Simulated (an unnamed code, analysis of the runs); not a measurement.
# linear Te chain: one bond drawn out, part 2 of 4

Aim: how does the conductance of a linear Te chain fall as one bond is opened?

unnamed code; DFT PBE, plane waves, PAW; relaxation of a chain's period (the session's first sound run).

So far, conductance of the lead as this run defines it (G₀): step 3 (the wire at its relaxed period) 3.00.

## (4) The open system, stretch of the bond -0.2 Å

This step: DFT PBE, plane waves, PAW; transmission of a junction in a chain (unnamed code).

System of this step: linear Te chain. The cell holds 12 atoms: 12 Te. Its edges and angles: a = 7.500 Å, b = 7.500 Å, c = 32.830 Å, α = 90.0°, β = 90.0°, γ = 90.0°. Vacuum lies along a and b. The structure's axis is c.

The cell is now read as a scatterer between two semi-infinite leads, named by two sites one period apart. The scattering states in its self-consistent potential are matched to the leads' states at each energy. One point across is taken, as for a wire in vacuum.

input.yaml reads:

```yaml
crystal:
  lattice:
    - [7.5, 0.0, 0.0]
    - [0.0, 7.5, 0.0]
    - [0.0, 0.0, 32.8302853821]
  atoms:
    - { symbol: Te, position: [0.5, 0.5, 0.0] }
    - { symbol: Te, position: [0.5, 0.5, 0.083840995] }
    - { symbol: Te, position: [0.5, 0.5, 0.167681989] }
    - { symbol: Te, position: [0.5, 0.5, 0.251522984] }
    - { symbol: Te, position: [0.5, 0.5, 0.335363979] }
    - { symbol: Te, position: [0.5, 0.5, 0.419204973] }
    - { symbol: Te, position: [0.5, 0.5, 0.496954032] }
    - { symbol: Te, position: [0.5, 0.5, 0.580795027] }
    - { symbol: Te, position: [0.5, 0.5, 0.664636021] }
    - { symbol: Te, position: [0.5, 0.5, 0.748477016] }
    - { symbol: Te, position: [0.5, 0.5, 0.832318011] }
    - { symbol: Te, position: [0.5, 0.5, 0.916159005] }
kpoints:
  mp_grid: { grid: [1, 1, 4] }
scf:
  occupations: { method: fermi_dirac, width: 0.05 }
hamiltonian:
  xc: pbe
output:
  transmission:
    e_range: [-2, 2]
    de: 0.035
    kmesh: [1, 1]
    reduced_basis: true
    leads: [[11, 0]]
  dos: { projected: true, e_range: [-4, 3] }
  write_potential: true
  write_density: true
  volumetric_format: npy
```

On the command line:

```
$ dft run input.yaml --threads 4 --pin off --max-ram 8192MiB --backend cpu --events-out ev --progress --plain --runs-dir out
```

Numbers of over 12 decimals in the logs are rounded to 6 here.

Log:

```text
[...]
Crystal: 12 atoms, lattice volume = 1846.704 Å³
Basis set: ecut = 420 eV, 36157 PW (Γ)
Bands: 116, of which v1, the nominal top of the filled ones, is band 96 counted from 1 (95 counted from 0)
Symmetry: 16 space group operations
[...]
k-points: 3 of 4
[...]
SCF iter   1: F=—  HF=-83751.523650 eV  |F-HF|=—  |Δ(HF+E_count)|=         —  Δρ=1.30e-3  dr2=2.13e-1  ethr=1.77e-3  ⟨swp⟩=6.0  Hψ=1291  notcnv=0  defer=2
[...]
SCF iter   7: F=-83751.535534 eV  HF=-83751.535535 eV  |F-HF|=3.52e-8  |Δ(HF+E_count)|=   2.62e-7  Δρ=1.81e-6  dr2=8.84e-8  ethr=5.21e-11  ⟨swp⟩=12.0  Hψ=1456  notcnv=0
SCF 1 converged in 7 iterations: F = -83751.535534 eV  dr2 = 8.84e-8
[...]
transmission: 42 of 252 steps passed
transmission: 84 of 252 steps passed
[...]
transmission: 252 of 252 steps passed
WARN: The output density's exchange-correlation potential varies sharply where the density is thin. Do not read a vacuum level from v_tot or v_xc, or from such a field of the output density. On a cell that repeats whose density bears no net charge and no dipole along the vacuum's axis use v_es (v_loc + v_h of the components); under efield.dipole_correction with no amplitude use v_es + v_field, which holds any externa [...]
SCF converged after 7 iterations
Free energy (F): -83751.535534 eV
[...]
Internal energy: -83751.449327 eV  (E = F + TS)
E sigma→0 (E₀):  -83751.492431 eV
Entropy (-TS):   -0.086207 eV (-7.184 meV/atom)
Fermi energy:    -2.136327 eV
[...]
--- Band table (eV) ---
  k-point 0: bands = [... 92 lower, -2.6321, -2.5844, -2.5844, -1.9769, -1.8293, -1.8083, -1.8083, -1.7755, ... 16 higher]
  k-point 1: bands = [... 92 lower, -2.8227, -2.5471, -2.3920, -2.3920, -1.9781, -1.9781, -1.6316, -1.6316, ... 16 higher]
  k-point 2: bands = [... 92 lower, -3.0044, -3.0044, -2.1943, -2.1943, -2.1666, -2.1666, -1.5225, -1.5225, ... 16 higher]
--- Transmission ---
  basis      : 497 plane waves across, 42 finite elements along
  points     : 1, standing for a mesh of 1 x 1
[...]
crystal 0  : Te1, at the sites [11, 0], period 2.7525 Å, over 33.03 Å; its Hamiltonian steps by up to 15.2 meV
[...]
filled         : 0.9 meV under the level at which it is neutral
    channels       : 3.000000e0 a spin
[...]
junction   : crystal 0 to crystal 0, -0.68 to 29.40 Å
    transmission   : 2.948143e0 a spin
    error estimate : 5.690315e-4 a spin from the reduction of the transverse basis, at the most 1.972956e-3 at 0.625000 eV
    conductance    : 4.0605e14 S/m² at 300 K (4.0605e14 on every other energy)
    error estimate : 0.0 % from the energy spacing and 0.0 % from band edges of the leads and from resonances (wavevectors taken as independent; lower de), 0.0 % from the reduction of the transverse basis, 0.0 % from the steps of its leads' Hamiltonians or their offsets (lay more layers), 0.0 % from the distance to neutral
    resistance     : 4.2834e-5 Ω µm² beyond half of each lead's own
```

Run time: 29 s. Hardware: 4 threads of Arm Neoverse V2, shared host; peak memory 3.1 GiB; 1.8 min of CPU time.

This step gave:

| Item | Value |
| --- | --- |
| energy at zero smearing | -83751.4924 eV |
| transmission at the energy nearest the Fermi level, one spin | 2.948 |
| step of the lead's Hamiltonian | 15.2 meV |
| conductance of the junction | 2.948 G₀ |

Table of transmission, one spin by energy, zero at the Fermi level:

```tsv
energy (eV)	transmission, one spin
-2.000	2.52
-1.790	2.72
-1.615	2.77
-1.405	2.81
-1.195	2.85
-0.985	2.87
-0.810	2.88
-0.600	2.90
-0.390	2.92
-0.215	2.94
-0.005	2.95
0.030	2.95
0.205	2.94
0.415	2.91
0.590	2.86
0.800	0.968
1.010	0.967
1.185	0.966
1.395	0.966
1.605	0.965
1.815	0.964
```

The open channels of the lead, one spin by energy, zero at the Fermi level:

energy (eV), open channels of the lead, one spin and a bar from the least value:
```
   -2.000       3.00 ##############################
   -1.790       3.00 ##############################
   -1.615       3.00 ##############################
   -1.405       3.00 ##############################
   -1.195       3.00 ##############################
   -0.985       3.00 ##############################
   -0.810       3.00 ##############################
   -0.600       3.00 ##############################
   -0.390       3.00 ##############################
   -0.215       3.00 ##############################
   -0.005       3.00 ##############################
    0.205       3.00 ##############################
    0.415       3.00 ##############################
    0.590       3.00 ##############################
    0.800       1.00 
    1.010       1.00 
    1.185       1.00 
    1.395       1.00 
    1.605       1.00 
    1.815       1.00
```

Projected DOS an atom over height of the atomic layer and energy from the Fermi level. Layers: Te Te Te Te Te Te Te Te Te Te Te Te (hydrogen named only where alone); broadened by a Gaussian of 0.15 eV, since few k-points sample the long cell.

Ten even steps from '_' (0.06 states/eV) to '@' (3.48 states/eV), each cell a mean:
```
________________________
________________________
........::::::::........
==--------====--------==
--------::::::::--------
::::--::::::::::::--::::
::::::::::::::::::::::::
::::::::::::::::::::::::
::--::::::::::::::::--::
::::::::::....::::::::::
::::--::--::::--::--::::
::::--::--....--::--::::
--------==::::==--------
====--====::::====--====
++++****==::::==****++++
******++--====--++******
::......--@@@@--......::
________..----..________
________________________
________________________
________________________
________________________
```
Columns: height of the atomic layer (Å) from 5.5e-9 to 30.1; rows upwards: energy from the Fermi level (eV) from -3.98 to 1.47.

By hand: the program gives 4.0605 × 10^14 S/m² over the cell's cross-section of 56.25 Å² = 5.625 × 10^-19 m², so one cell conducts 2.284 × 10^-4 S. Divided by G0 = 2e²/h = 7.748 × 10^-5 S this is 2.95 G0, a resistance of 4.38 kΩ.

The conductance is 2.95 G₀, with 3 channels a spin open in the lead. The lead's Hamiltonian steps by 15.2 meV, which the program lets pass, though it counts in the error estimate.

## (5) The open system, stretch of the bond 0.3 Å

The bond is now opened by 0.3 Å, the other bonds kept.

The cell differs from the one that the last finished run ended in (c 32.830 → 33.330 Å).

input.yaml, the sections that differ from step 4:

```yaml
crystal:
  lattice:
    - [7.5, 0.0, 0.0]
    - [0.0, 7.5, 0.0]
    - [0.0, 0.0, 33.3302853821]
  atoms:
    - { symbol: Te, position: [0.5, 0.5, 0.0] }
    - { symbol: Te, position: [0.5, 0.5, 0.082583265] }
    - { symbol: Te, position: [0.5, 0.5, 0.165166529] }
    - { symbol: Te, position: [0.5, 0.5, 0.247749794] }
    - { symbol: Te, position: [0.5, 0.5, 0.330333059] }
    - { symbol: Te, position: [0.5, 0.5, 0.412916324] }
    - { symbol: Te, position: [0.5, 0.5, 0.504500412] }
    - { symbol: Te, position: [0.5, 0.5, 0.587083676] }
    - { symbol: Te, position: [0.5, 0.5, 0.669666941] }
    - { symbol: Te, position: [0.5, 0.5, 0.752250206] }
    - { symbol: Te, position: [0.5, 0.5, 0.834833471] }
    - { symbol: Te, position: [0.5, 0.5, 0.917416735] }
# kpoints, scf, hamiltonian, output: as in step 4
```

Log:

```text
[...]
Crystal: 12 atoms, lattice volume = 1874.829 Å³
Basis set: ecut = 420 eV, 36679 PW (Γ)
Bands: 116, of which v1, the nominal top of the filled ones, is band 96 counted from 1 (95 counted from 0)
Symmetry: 16 space group operations
[...]
k-points: 3 of 4
[...]
SCF iter   1: F=—  HF=-83751.569536 eV  |F-HF|=—  |Δ(HF+E_count)|=         —  Δρ=1.59e-3  dr2=2.46e-1  ethr=1.77e-3  ⟨swp⟩=6.0  Hψ=1283  notcnv=0  defer=1
[...]
SCF iter   8: F=-83751.574661 eV  HF=-83751.574661 eV  |F-HF|=2.10e-9  |Δ(HF+E_count)|=   6.94e-8  Δρ=9.27e-7  dr2=3.03e-8  ethr=5.21e-11  ⟨swp⟩=12.3  Hψ=1077  notcnv=0
SCF 1 converged in 8 iterations: F = -83751.574661 eV  dr2 = 3.03e-8
[...]
transmission: 42 of 252 steps passed
transmission: 84 of 252 steps passed
[...]
transmission: 252 of 252 steps passed
[...]
SCF converged after 8 iterations
Free energy (F): -83751.574661 eV
[...]
Internal energy: -83751.469367 eV  (E = F + TS)
E sigma→0 (E₀):  -83751.522014 eV
Entropy (-TS):   -0.105294 eV (-8.775 meV/atom)
Fermi energy:    -2.238896 eV
[...]
--- Band table (eV) ---
  k-point 0: bands = [... 92 lower, -2.7083, -2.6234, -2.6234, -2.2143, -1.9970, -1.9346, -1.9346, -1.8764, ... 16 higher]
  k-point 1: bands = [... 92 lower, -2.8671, -2.7237, -2.4620, -2.4620, -2.0784, -2.0784, -1.7574, -1.7574, ... 16 higher]
  k-point 2: bands = [... 92 lower, -3.0149, -3.0149, -2.2904, -2.2904, -2.2413, -2.2413, -1.6674, -1.6674, ... 16 higher]
--- Transmission ---
  basis      : 497 plane waves across, 42 finite elements along
  points     : 1, standing for a mesh of 1 x 1
[...]
filled         : 19.0 meV over the level at which it is neutral
    channels       : 3.000000e0 a spin
[...]
junction   : crystal 0 to crystal 0, -0.68 to 29.90 Å
    transmission   : 2.850418e0 a spin
[...]
conductance    : 3.9247e14 S/m² at 300 K (3.9246e14 on every other energy)
[...]
resistance     : 1.2807e-4 Ω µm² beyond half of each lead's own
```

It took 34 s on 4 threads; peak memory 3.2 GiB; 2.1 min of CPU time.

This step gave:

* energy at zero smearing: -83751.5220 eV
* transmission at the energy nearest the Fermi level, one spin: 2.850
* step of the lead's Hamiltonian: 27.5 meV
* conductance of the junction: 2.849 G₀

The transmission, one spin by energy, zero at the Fermi level:

```tsv
energy (eV)	transmission, one spin
-2.000	1.50
-1.895	1.70
-1.790	1.89
-1.685	2.04
-1.615	2.11
-1.510	2.20
-1.405	2.28
-1.300	2.36
-1.195	2.43
-1.090	2.49
-0.985	2.54
-0.915	2.56
-0.810	2.59
-0.705	2.62
-0.600	2.65
-0.495	2.69
-0.390	2.73
-0.285	2.78
-0.215	2.80
-0.110	2.83
-0.005	2.85
0.065	2.85
0.100	2.85
0.205	2.83
0.310	2.79
0.415	2.71
0.485	2.65
0.590	2.58
0.695	2.44
0.800	0.928
0.905	0.928
1.010	0.928
1.115	0.928
1.185	0.928
1.290	0.927
1.395	0.927
1.500	0.927
1.605	0.926
1.710	0.926
1.815	0.926
1.885	0.926
```

Projected DOS an atom over height of the atomic layer and energy from the Fermi level. Layers: Te Te Te Te Te Te Te Te Te Te Te Te (hydrogen named only where alone); broadened by a Gaussian of 0.15 eV, since few k-points sample the long cell.

Values in states/eV, 22 rows by 12 columns, each cell a mean:
```
0.07 0.08 0.07 0.09 0.06 0.09 0.09 0.06 0.09 0.07 0.08 0.07
0.14 0.19 0.11 0.20 0.10 0.19 0.19 0.10 0.20 0.11 0.19 0.14
0.68 0.72 0.63 0.63 0.48 0.52 0.52 0.48 0.63 0.63 0.72 0.68
1.41 1.53 1.59 1.53 1.36 1.26 1.26 1.36 1.53 1.59 1.53 1.41
1.12 1.14 1.21 1.34 1.41 1.38 1.38 1.41 1.34 1.21 1.14 1.12
1.14 0.95 0.79 0.97 1.23 1.27 1.27 1.23 0.97 0.79 0.95 1.14
0.81 1.12 0.92 0.70 1.00 1.24 1.24 1.00 0.70 0.92 1.12 0.81
0.83 0.95 0.99 0.72 0.87 1.21 1.21 0.87 0.72 0.99 0.95 0.83
1.11 0.73 1.22 0.96 0.76 1.40 1.40 0.76 0.96 1.22 0.73 1.11
0.89 0.97 0.75 1.17 0.55 1.33 1.33 0.55 1.17 0.75 0.97 0.89
0.94 1.17 0.74 1.33 0.61 1.49 1.49 0.61 1.33 0.74 1.17 0.94
1.05 1.05 0.99 1.20 0.78 1.51 1.51 0.78 1.20 0.99 1.05 1.05
1.35 0.98 1.70 0.90 1.30 1.72 1.72 1.30 0.90 1.70 0.98 1.35
1.30 1.62 1.52 0.82 1.93 1.60 1.60 1.93 0.82 1.52 1.62 1.30
2.05 1.84 1.56 2.17 2.69 1.35 1.35 2.69 2.17 1.56 1.84 2.05
2.21 2.17 2.32 2.66 2.14 0.78 0.78 2.14 2.66 2.32 2.17 2.21
0.88 0.92 0.87 0.76 0.57 0.29 0.29 0.57 0.76 0.87 0.92 0.88
0.20 0.28 0.24 0.16 0.19 0.26 0.26 0.19 0.16 0.24 0.28 0.20
0.10 0.16 0.15 0.08 0.12 0.18 0.18 0.12 0.08 0.15 0.16 0.10
0.15 0.10 0.08 0.13 0.16 0.12 0.12 0.16 0.13 0.08 0.10 0.15
0.27 0.16 0.14 0.23 0.28 0.22 0.22 0.28 0.23 0.14 0.16 0.27
0.31 0.21 0.15 0.21 0.30 0.32 0.32 0.30 0.21 0.15 0.21 0.31
```
Columns: height of the atomic layer (Å) from 5.6e-9 to 30.6 (not evenly spaced); rows upwards: energy from the Fermi level (eV) from -3.98 to 1.47.

The conductance is 2.85 G₀, with 3 channels a spin open in the lead. The conductance is 0.97 times that of the last run that gave one. The lead's Hamiltonian steps by 27.5 meV, which the program calls too much for a lead.

## (6) Landauer integrals

This step: Landauer integrals over the computed T(E), interpolated linearly between its energies (analysis of the runs above).

Conductance and thermopower are moments of T(E) over the thermal window; sliding the window along E stands for a gate that leaves T(E) rigid.

Numbers from this step:

* conductance at 300 K, interpolated from T(E): 2.849 G₀
* thermopower at 300 K: -0.2089 μV/K
* Lorenz number over L0: 0.9975

T(E) held rigid; rough near sharp steps of T(E). Table of conductance at 300 K by shift of the leads' level:

```tsv
shift of the leads' level (eV)	conductance at 300 K (G₀)
-1.65	2.07
-1.55	2.17
-1.40	2.28
-1.30	2.36
-1.20	2.42
-1.10	2.48
-0.95	2.55
-0.85	2.58
-0.75	2.61
-0.65	2.64
-0.50	2.69
-0.40	2.73
-0.30	2.77
-0.15	2.82
-0.05	2.84
0.05	2.85
0.15	2.84
0.30	2.79
0.40	2.72
0.50	2.64
0.65	2.41
0.75	1.23
0.85	0.936
0.95	0.928
1.10	0.928
1.20	0.928
1.30	0.927
1.40	0.927
1.55	0.927
1.65	0.926
```

T(E) held rigid; rough near sharp steps of T(E). Thermopower at 300 K against shift of the leads' level:

```tsv
shift of the leads' level (eV)	thermopower at 300 K (μV/K)
-1.65	-3.86
-1.55	-2.90
-1.40	-2.38
-1.30	-2.19
-1.20	-1.93
-1.10	-1.58
-0.95	-1.06
-0.85	-0.841
-0.75	-0.764
-0.65	-0.819
-0.50	-1.01
-0.40	-1.09
-0.30	-1.05
-0.15	-0.728
-0.05	-0.397
0.05	-0.00470
0.15	0.476
0.30	1.43
0.40	2.01
0.50	2.18
0.65	18.7
0.75	53.2
0.85	4.63
0.95	0.158
1.10	0.0156
1.20	0.0182
1.30	0.0204
1.40	0.0223
1.55	0.0246
1.65	0.0257
```

The two levels move by half the bias each and T(E) is held rigid. The current from the zero-bias T(E) by bias:

```tsv
bias (V)	current from the zero-bias T(E) (μA)
0.000	0
0.100	22.1
0.200	44.1
0.300	66.1
0.400	88.0
0.500	110
0.600	131
0.700	153
0.800	174
0.900	195
1.000	216
1.100	236
1.200	257
1.300	277
1.400	295
1.500	311
1.600	326
1.700	339
1.800	353
1.900	366
2.000	380
```

By hand, Mott's formula: S = −(π²k²T/3e) d ln T/dE, and π²k²T/3e = 7.33 μV/K × eV at 300 K. The computed T is 2.84 at -0.075 eV and 2.85 at +0.065 eV, so d ln T/dE ≈ 0.0319 per eV and S ≈ -0.234 μV/K, against -0.209 from the integrals.

The thermopower is -0.209 μV/K. The Lorenz ratio is 1.00, where the Wiedemann-Franz law gives 1. Moving the level by up to 0.1 eV either way gives -0.57 to 0.22 μV/K.

## (7) Transmission between the leads, stretch of the bond 0.7 Å

This step: DFT PBE, plane waves, PAW; transmission of a junction in a chain (unnamed code).

The bond is now opened by 0.7 Å, the other bonds kept.

The cell differs from the one that the last finished run ended in (c 33.330 → 33.730 Å).

input.yaml, the sections that differ from step 5:

```yaml
crystal:
  lattice:
    - [7.5, 0.0, 0.0]
    - [0.0, 7.5, 0.0]
    - [0.0, 0.0, 33.7302853821]
  atoms:
    - { symbol: Te, position: [0.5, 0.5, 0.0] }
    - { symbol: Te, position: [0.5, 0.5, 0.081603928] }
    - { symbol: Te, position: [0.5, 0.5, 0.163207856] }
    - { symbol: Te, position: [0.5, 0.5, 0.244811784] }
    - { symbol: Te, position: [0.5, 0.5, 0.326415712] }
    - { symbol: Te, position: [0.5, 0.5, 0.40801964] }
    - { symbol: Te, position: [0.5, 0.5, 0.510376432] }
    - { symbol: Te, position: [0.5, 0.5, 0.59198036] }
    - { symbol: Te, position: [0.5, 0.5, 0.673584288] }
    - { symbol: Te, position: [0.5, 0.5, 0.755188216] }
    - { symbol: Te, position: [0.5, 0.5, 0.836792144] }
    - { symbol: Te, position: [0.5, 0.5, 0.918396072] }
# kpoints, scf, hamiltonian, output: as in step 5
```

Log:

```text
[...]
Crystal: 12 atoms, lattice volume = 1897.329 Å³
Basis set: ecut = 420 eV, 37105 PW (Γ)
Bands: 116, of which v1, the nominal top of the filled ones, is band 96 counted from 1 (95 counted from 0)
Symmetry: 16 space group operations
[...]
k-points: 3 of 4
[...]
basis      : 497 plane waves across, 43 finite elements along
  points     : 1, standing for a mesh of 1 x 1
[...]
filled         : 17.2 meV over the level at which it is neutral
    channels       : 3.000000e0 a spin
[...]
junction   : crystal 0 to crystal 0, -0.68 to 30.30 Å
    transmission   : 2.130718e0 a spin
[...]
conductance    : 2.9272e14 S/m² at 300 K (2.9271e14 on every other energy)
[...]
resistance     : 9.9627e-4 Ω µm² beyond half of each lead's own
[key lines of the parts left out:]
SCF converged after 9 iterations
Free energy (F): -83751.320760 eV
Fermi energy:    -2.292782 eV
```

The job ended after 36 s (4 threads; peak memory 3.2 GiB).

The conductance is 2.13 G₀, with 3 channels a spin open in the lead. The conductance is 0.75 times that of the last run that gave one. The lead's Hamiltonian steps by 62.9 meV, which the program calls too much for a lead.

## (8) The open system, stretch of the bond 1.2 Å

The bond is now opened by 1.2 Å, the other bonds kept.

The cell differs from the one that the last finished run ended in (c 33.730 → 34.230 Å).

input.yaml, the sections that differ from step 7:

```yaml
crystal:
  lattice:
    - [7.5, 0.0, 0.0]
    - [0.0, 7.5, 0.0]
    - [0.0, 0.0, 34.2302853821]
  atoms:
    - { symbol: Te, position: [0.5, 0.5, 0.0] }
    - { symbol: Te, position: [0.5, 0.5, 0.080411944] }
    - { symbol: Te, position: [0.5, 0.5, 0.160823887] }
    - { symbol: Te, position: [0.5, 0.5, 0.241235831] }
    - { symbol: Te, position: [0.5, 0.5, 0.321647775] }
    - { symbol: Te, position: [0.5, 0.5, 0.402059719] }
    - { symbol: Te, position: [0.5, 0.5, 0.517528338] }
    - { symbol: Te, position: [0.5, 0.5, 0.597940281] }
    - { symbol: Te, position: [0.5, 0.5, 0.678352225] }
    - { symbol: Te, position: [0.5, 0.5, 0.758764169] }
    - { symbol: Te, position: [0.5, 0.5, 0.839176113] }
    - { symbol: Te, position: [0.5, 0.5, 0.919588056] }
# kpoints, scf, hamiltonian, output: as in step 7
```

Log:

```text
[...]
Crystal: 12 atoms, lattice volume = 1925.454 Å³
Basis set: ecut = 420 eV, 37683 PW (Γ)
Bands: 116, of which v1, the nominal top of the filled ones, is band 96 counted from 1 (95 counted from 0)
Symmetry: 16 space group operations
[...]
k-points: 3 of 4
[...]
basis      : 497 plane waves across, 43 finite elements along
  points     : 1, standing for a mesh of 1 x 1
[...]
filled         : 26.4 meV over the level at which it is neutral
    channels       : 3.000000e0 a spin
[...]
junction   : crystal 0 to crystal 0, -0.68 to 30.80 Å
    transmission   : 9.486690e-1 a spin
[...]
conductance    : 1.2995e14 S/m² at 300 K (1.2994e14 on every other energy)
[...]
resistance     : 5.2755e-3 Ω µm² beyond half of each lead's own
[key lines of the parts left out:]
SCF converged after 8 iterations
Free energy (F): -83751.142103 eV
Fermi energy:    -2.333847 eV
```

It took 35 s on 4 threads; peak memory 3.3 GiB; 2.2 min of CPU time.

The conductance is 0.943 G₀, with 3 channels a spin open in the lead. The conductance is 0.44 times that of the last run that gave one. The lead's Hamiltonian steps by 85.2 meV, which the program calls too much for a lead. The largest term of the program's error estimate is 12 %.

[end of part 2 of 4]

[Logs are printed without paths, hosts, clocks, repeated set-up lines and the standing remarks that a program may print on its own settings, such as how far it seeks lower states.]

[Hosts, paths, dates, database ids (printed as entryN), source tags and the programs' standing remarks are cut or masked in the printed files.]
